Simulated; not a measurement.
# Electron–phonon scattering in Zn-Ag-Ag-Zn stack of (111) layers, part 2 of 4

The plan: relax Zn-Ag-Ag-Zn stack of (111) layers, check its phonons, and, if the lattice is stable, compute its Eliashberg function and ρ(T).

DFT PBEsol, scalar-relativistic, plane waves, PAW; PAW set soft_1.

So far. Step 4 (Tight relaxation): Little changed from the start: no atom moved by 0.005 Å and no cell edge by 0.1 %.

## 5. Phonons: q 2×2×1, k 6×6×1

Couplings are defined for a stable lattice alone, so phonons come first.

input.yaml reads:

```yaml
crystal:
  lattice:
    - [2.7291658354, -2.7242e-06, 0.0]
    - [-1.3645805585, 2.3635283067, 0.0]
    - [0.0, 0.0, 37.9681770654]
  atoms:
    - { symbol: Zn, position: [0.0, 0.0, 0.1430079887] }
    - { symbol: Ag, position: [0.3333333333, 0.6666666667, 0.2054453083] }
    - { symbol: Ag, position: [0.6666666667, 0.3333333333, 0.2708506689] }
    - { symbol: Zn, position: [0.0, 0.0, 0.3332879885] }
  periodic: [true, true, false]
kpoints:
  mp_grid: { grid: [6, 6, 1] }
hamiltonian:
  xc: pbesol
  pseudopotentials: { kind: paw, paw: { folder: soft_1 }, xc_functional: pbe }
scf:
  occupations: { method: methfessel_paxton, width: 0.2 }
output:
  eigenvalues: true
phonons:
  method: dfpt
  qmesh: [2, 2, 1]
  temperatures: { t_max: 1000, t_step: 50 }
  qpath:
    path:
      - [0.0, 0.0, 0.0]
      - [0.5, 0.0, 0.0]
      - [0.33333333, 0.33333333, 0.0]
      - [0.0, 0.0, 0.0]
    npoints: 10
```

On the command line:

```sh
$ dft run input.yaml --threads 4 --pin off --max-ram 12288MiB --backend cpu --events-out ev --progress --plain --runs-dir out
```

Numbers of over 12 decimals in the logs are rounded to 6 here.

Log:

```text
Warning: crystal.symmetry: narrowed to the stabiliser of the run's FFT grids — unitary ops 12 → 6. A phonons.method: dfpt run fills in the rows of the dynamical matrix that it does not solve by its symmetry operations, which is exact only for operations that map its FFT grids onto themselves: filled in by any other, the frequencies could depend on the order in which like atoms are typed, or, by more than the grids' own error, on where the crystal sits among the grids' points. Excluded: 6 operations. The run can therefore solve more perturbations, solve them on more k-points, or both, and cost more. [rest of the remark cut]
[...]
Crystal: 4 atoms, lattice volume = 244.912 Å³
Basis set: ecut = 420 eV, 4825 PW (Γ), exchange–correlation on 40×40×512 points (8 copies of the dense FFT grid, shifted against one another)
Bands: 38, of which v1, the nominal top of the filled ones, is band 31 counted from 1 (30 counted from 0)
Symmetry: 12 space group operations
k-points: 7 of 36 (irreducible under 6 space group operations, time reversal used)
[...]
SCF iter   1: F=—  HF=-21606.660469 eV  |F-HF|=—  |Δ(HF+E_count)|=         —  Δρ=3.65e-2  dr2=3.27e0  ethr=3.10e-3  ⟨swp⟩=17.1  Hψ=2201  notcnv=0
[...]
SCF iter  15: F=-21605.735680 eV  HF=-21605.735680 eV  |F-HF|=1.16e-10  |Δ(HF+E_count)|=  2.95e-10  S|Δr|=    0.00e0  Δρ=2.86e-8  dr2=1.29e-12  ethr=1.00e-12  ⟨swp⟩=21.0  Hψ=2299  notcnv=0
SCF 1 converged in 15 iterations: F = -21605.735680 eV  dr2 = 1.29e-12
[...]
phonons: the bands overlap, so this run is a metal and interpolates without the dipole-dipole term. If the crystal is really an insulator or semiconductor, its LO-TO splitting is missing
NSCF: frozen V_eff on 7 k-points
[...]
DFPT response loops at q = (0, 0, 0) (fractional): preconditioner auto → none (partly filled bands, converged f_vac=0.711); β = 0.50; Broyden in place of MSR1
[...]
SCF converged after 15 iterations
Stability not checked: this state was not tested for a lower state beside it, because cold or Methfessel-Paxton smearing, or corrected tetrahedra, fill the levels in a way that the test cannot read (fill_not_monotonic; see scf.lower_state_search)
Free energy (F): -21605.735680 eV
[...]
Internal energy: -21605.733145 eV  (E = F + TS)
E sigma→0 (E₀):  -21605.735046 eV
Entropy (-TS):   -0.002535 eV (-0.634 meV/atom)
Fermi energy:    -4.364719 eV
[...]
--- Band table (eV; the first three rows and the last of 7) ---
  k-point 0: bands = [... 27 lower, -8.3419, -8.3419, -7.9841, -7.9841, -7.0729, -5.7134, -1.3687 (-1.3687°), -0.4775 (-0.4828°), ... 3 higher]
  k-point 1: bands = [... 27 lower, -8.7028, -8.4851, -8.0148, -7.9667, -6.2463, -4.2835, -0.8213 (-0.8214°), 0.2925 (0.2867°), ... 3 higher]
  k-point 2: bands = [... 27 lower, -8.0427, -7.9458, -7.9137, -6.5124, -4.2122, -1.5107, 0.6663, 0.9092, ... 3 higher]
  k-point 6: bands = [... 27 lower, -8.2737, -2.3956, -2.3956, -2.3184, -2.2089, -2.2089, -1.9406, 0.5181, ... 3 higher]
  ° read free of the cell's end (the report's vacuum.weakly_bound_levels)
[...]
--- Phonons (Γ-DFPT): 8 representative perturbations + reference (Σ response iterations 33) ---
  ASR residual: 6.027e-5 → 0.000e0 eV/Å²; symmetrization residual: 8.822e-5 eV/Å²
  The last average, over the group as it would stand without the narrowing to the FFT grids, took up to 3.927e-6 eV/Å² of the zone centre's force constants
  ASR residual per site (eV/Å²): 6.03e-5 1.36e-5 1.77e-5 5.98e-5
  Γ frequencies (cm⁻¹): 0.00 0.00 0.00 27.80 27.80 47.16 47.16 50.34 50.34 71.70 115.03 144.17
--- Phonons (arbitrary-q DFPT): 2 irreducible q on the 2×2×1 mesh ---
  q = [0.0000, 0.0000, 0.0000] (star 1, of the zone-centre solve; hermiticity 1.96e-5, symmetrization 9.82e-6, taken by the last average 8.74e-7): 0.00 0.00 0.00 27.80 27.80 47.16 47.16 50.34 50.34 71.70 115.03 144.17
  q = [0.0000, -0.5000, 0.0000] (star 3, 12 solved perturbations in 212 linear systems a pass and spin channel, the states on 20 of 36 k-point pairs; hermiticity 1.43e-6, symmetrization 1.04e-6, taken by the last average 5.44e-7): 12.92 71.92 92.67 93.22 100.85 102.37 120.32 128.66 150.19 162.70 221.47 225.05
  sum rule: each row above includes the acoustic sum rule's correction from the zone centre's row sums; it moved no ω² by more than (0.50 cm⁻¹)²
  mesh force constants: q→R imaginary residual 9.90e-18; ASR residual 6.027e-5 → 0.000e0 eV/Å²; symmetrization residual 1.066e-14 eV/Å²
  interpolated dispersion: 31 rows × 12 modes
  density of states and harmonic sums: on the 26×26×1 q-mesh, interpolated from the force constants of a 2×2×1 supercell (no non-analytic term)
  largest difference from the sums on the solved wave vectors: F 1.39e-1 eV, S 1.39e-4 and C_V 4.29e-5 eV/K
  zero-point energy: 0.082112 eV/cell   skipped modes (ω ≤ 0): 53, of them read as no rigid motion or as one in doubt: 50 (7.367e-1 modes/cell left out, lowest -29.71 cm⁻¹)   left out of the sums: 6.18e-2 of the cell's modes: C_V's classical limit lies that fraction below 3 k_B per atom; for a crystal, a wire or a layer, F and S can be off by more, and a phonons.interpolated_qmesh denser along its periods is the remedy for the sampling
```

Wall time 1.8 min (4 threads of Arm Neoverse V1, shared host); peak memory 1.1 GiB; 6.8 min of CPU time.

The column dr2 measures how far the density is from self-consistency, as an energy; F and HF (Harris–Foulkes) agree once it is small.

This step gave:

| Quantity | Value |
| --- | --- |
| share of imaginary modes in the plain interpolation between solved wavevectors | 0.0624 |
| highest frequency, solved or plainly interpolated | 225.1 cm⁻¹ |

Solved on the 2×2×1 mesh alone; all other wavevectors are interpolated. The phonon branches at the labelled points (cm⁻¹):

| point | branch 1 | branch 2 | branch 3 | branch 4 | branch 9 | branch 10 | branch 11 | branch 12 |
| --- | --- | --- | --- | --- | --- | --- | --- | --- |
| Γ | 0 | 0 | 0 | 28 | 50 | 72 | 115 | 144 |
| halfway | -27 | 69 | 69 | 74 | 119 | 132 | 159 | 163 |
| M | 13 | 72 | 93 | 93 | 150 | 163 | 222 | 225 |
| halfway | 12 | 59 | 101 | 102 | 155 | 157 | 213 | 217 |
| K | 35 | 35 | 101 | 102 | 187 | 192 | 192 | 195 |
| halfway | -28 | 71 | 84 | 84 | 123 | 134 | 172 | 173 |
| Γ | 0 | 0 | 0 | 28 | 50 | 72 | 115 | 144 |

Lowest modes at the softest wavevector of the mesh. The modes at q = (0.500, 0.000, 0.000) (shares of kinetic energy by element, %):

| mode | frequency (cm⁻¹) | Zn % | Ag % |
| --- | --- | --- | --- |
| 1 | 12.9 | 12 | 88 |
| 2 | 71.9 | 11 | 89 |
| 3 | 92.7 | 98 | 2 |
| 4 | 93.2 | 96 | 4 |
| 5 | 100.8 | 99 | 1 |
| 6 | 102.4 | 95 | 5 |

Displacements in mode 1 (12.9 cm⁻¹), the largest set to 1, in the home cell:
```
Zn1 -0.38 -0.22 -0.15
Ag2 -0.05 -0.03 -1.00
Ag3 -0.05 -0.03 -1.00
Zn4  0.38  0.22  0.15
```

Displacements in mode 2 (71.9 cm⁻¹), the largest set to 1, in the home cell:
```
Zn1  0.28  0.16  0.32
Ag2 -0.06 -0.04  1.00
Ag3  0.06  0.04 -1.00
Zn4  0.28  0.16  0.32
```

Among the solved wavevectors the lowest mode, translations apart, is 12.9 cm⁻¹, so these are real on this k mesh.

## 6. Phonons by linear response: q 3×3×1, k 9×9×1

The interpolated branches dip below zero between the solved wavevectors, so the phonons are repeated with another q and k mesh.

Edit input.yaml of step 5 so:

```diff
@@ -12,3 +12,3 @@
 kpoints:
-  mp_grid: { grid: [6, 6, 1] }
+  mp_grid: { grid: [9, 9, 1] }
 hamiltonian:
@@ -22,3 +22,3 @@
   method: dfpt
-  qmesh: [2, 2, 1]
+  qmesh: [3, 3, 1]
   temperatures: { t_max: 1000, t_step: 50 }
```

Log:

```text
[...]
Crystal: 4 atoms, lattice volume = 244.912 Å³
Basis set: ecut = 420 eV, 4825 PW (Γ), exchange–correlation on 40×40×512 points (8 copies of the dense FFT grid, shifted against one another)
Bands: 38, of which v1, the nominal top of the filled ones, is band 31 counted from 1 (30 counted from 0)
Symmetry: 12 space group operations
k-points: 12 of 81 (irreducible under 6 space group operations, time reversal used)
[...]
SCF iter   1: F=—  HF=-21606.530282 eV  |F-HF|=—  |Δ(HF+E_count)|=         —  Δρ=3.66e-2  dr2=3.30e0  ethr=3.10e-3  ⟨swp⟩=17.2  Hψ=3758  notcnv=0
[...]
SCF iter  16: F=-21605.591995 eV  HF=-21605.591995 eV  |F-HF|=1.75e-10  |Δ(HF+E_count)|=  2.29e-10  S|Δr|=    0.00e0  Δρ=1.61e-8  dr2=1.39e-12  ethr=1.00e-12  ⟨swp⟩=8.8  Hψ=3049  notcnv=0
SCF 1 converged in 16 iterations: F = -21605.591995 eV  dr2 = 1.39e-12
[...]
WARN: eigensolver did not converge (k=6): 1 band(s) unlocked after 2 eigensolves, warm-restarted (20 sweeps on the last) at ethr=3.18e-12 eV (storage-precision floor; scheduled 1.00e-12 eV) (lowest unlocked band 37, counted from 0; max residual 2.30e-5 eV among the unlocked bands, 2.30e-5 eV over every band; other slots of this pass that fall short are told together in one closing line; warning suppressed until the next SCF loop or pass starts)
WARN: eigensolver did not converge in 2 slots of this pass, the one above among them; of largest residual over every band (k=7): 1 band(s) unlocked (lowest unlocked band 37, counted from 0; max residual 1.71e-3 eV among the unlocked bands, 1.71e-3 eV over every band); of lowest unlocked band (k=6): band 37
[...]
SCF converged after 16 iterations
[...]
Free energy (F): -21605.591995 eV
[...]
Internal energy: -21605.590582 eV  (E = F + TS)
E sigma→0 (E₀):  -21605.591642 eV
Entropy (-TS):   -0.001413 eV (-0.353 meV/atom)
Fermi energy:    -4.761518 eV
[...]
--- Band table (eV; the first three rows and the last of 12) ---
  k-point 0: bands = [... 27 lower, -8.2336, -8.2336, -7.8801, -7.8801, -7.1232, -5.7477, -1.3847 (-1.3848°), -0.5001 (-0.5050°), ... 3 higher]
  k-point 1: bands = [... 27 lower, -8.4610, -8.3072, -7.9949, -7.8926, -6.7110, -5.0161, -1.1445 (-1.1446°), -0.1559 (-0.1610°), ... 3 higher]
  k-point 2: bands = [... 27 lower, -8.6519, -8.3984, -7.9360, -7.6811, -5.7291, -3.4574, -0.3970 (-0.3970°), 0.8655 (0.8598°), ... 3 higher]
  k-point 11: bands = [... 27 lower, -8.1945, -2.5220, -2.5220, -2.3985, -2.3166, -2.3166, -2.0516, 0.5495, ... 3 higher]
  ° read free of the cell's end (the report's vacuum.weakly_bound_levels)
[...]
ASR residual: 1.567e-4 → 0.000e0 eV/Å²; symmetrization residual: 1.109e-4 eV/Å²
[...]
ASR residual per site (eV/Å²): 1.57e-4 1.50e-5 3.17e-5 9.41e-5
[...]
--- Phonons (arbitrary-q DFPT): 3 irreducible q on the 3×3×1 mesh ---
[...]
interpolated dispersion: 31 rows × 12 modes
[...]
zero-point energy: 0.078846 eV/cell   skipped modes (ω ≤ 0): 3   left out of the sums: 3.43e-4 of the cell's modes: C_V's classical limit lies that fraction below 3 k_B per atom; for a crystal, a wire or a layer, F and S can be off by more, and a phonons.interpolated_qmesh denser along its periods is the remedy for the sampling
```

It took 7.2 min on 4 threads; peak memory 2 GiB.

Numbers from this step:

| Property | Result |
| --- | --- |
| zero point energy | 0.07885 eV/cell |
| share of imaginary modes in the plain interpolation between solved wavevectors | 0 |
| highest frequency, solved or plainly interpolated | 224.2 cm⁻¹ |

Solved on the 3×3×1 mesh alone; all other wavevectors are interpolated. Phonon branches along the path, in cm⁻¹:

| point | branch 1 | branch 2 | branch 3 | branch 4 | branch 9 | branch 10 | branch 11 | branch 12 |
| --- | --- | --- | --- | --- | --- | --- | --- | --- |
| Γ | 0 | 0 | 0 | 26 | 55 | 61 | 111 | 141 |
| halfway | 33 | 65 | 67 | 68 | 118 | 128 | 161 | 163 |
| M | 44 | 69 | 84 | 86 | 140 | 140 | 221 | 224 |
| halfway | 36 | 62 | 86 | 89 | 139 | 145 | 211 | 214 |
| K | 42 | 42 | 90 | 96 | 181 | 185 | 185 | 189 |
| halfway | 33 | 70 | 71 | 77 | 122 | 128 | 172 | 173 |
| Γ | 0 | 0 | 0 | 26 | 55 | 61 | 111 | 141 |

Among the solved wavevectors the lowest mode, translations apart, is 26.2 cm⁻¹, so these are real on this k mesh.

(Continued in part 3 of 4.)

[Logs are printed without paths, hosts, clocks, repeated set-up lines and the standing remarks that a program may print on its own settings, such as how far it seeks lower states.]

[Hosts, paths, dates, database ids (printed as entryN), source tags and the programs' standing remarks are cut or masked in the printed files.]
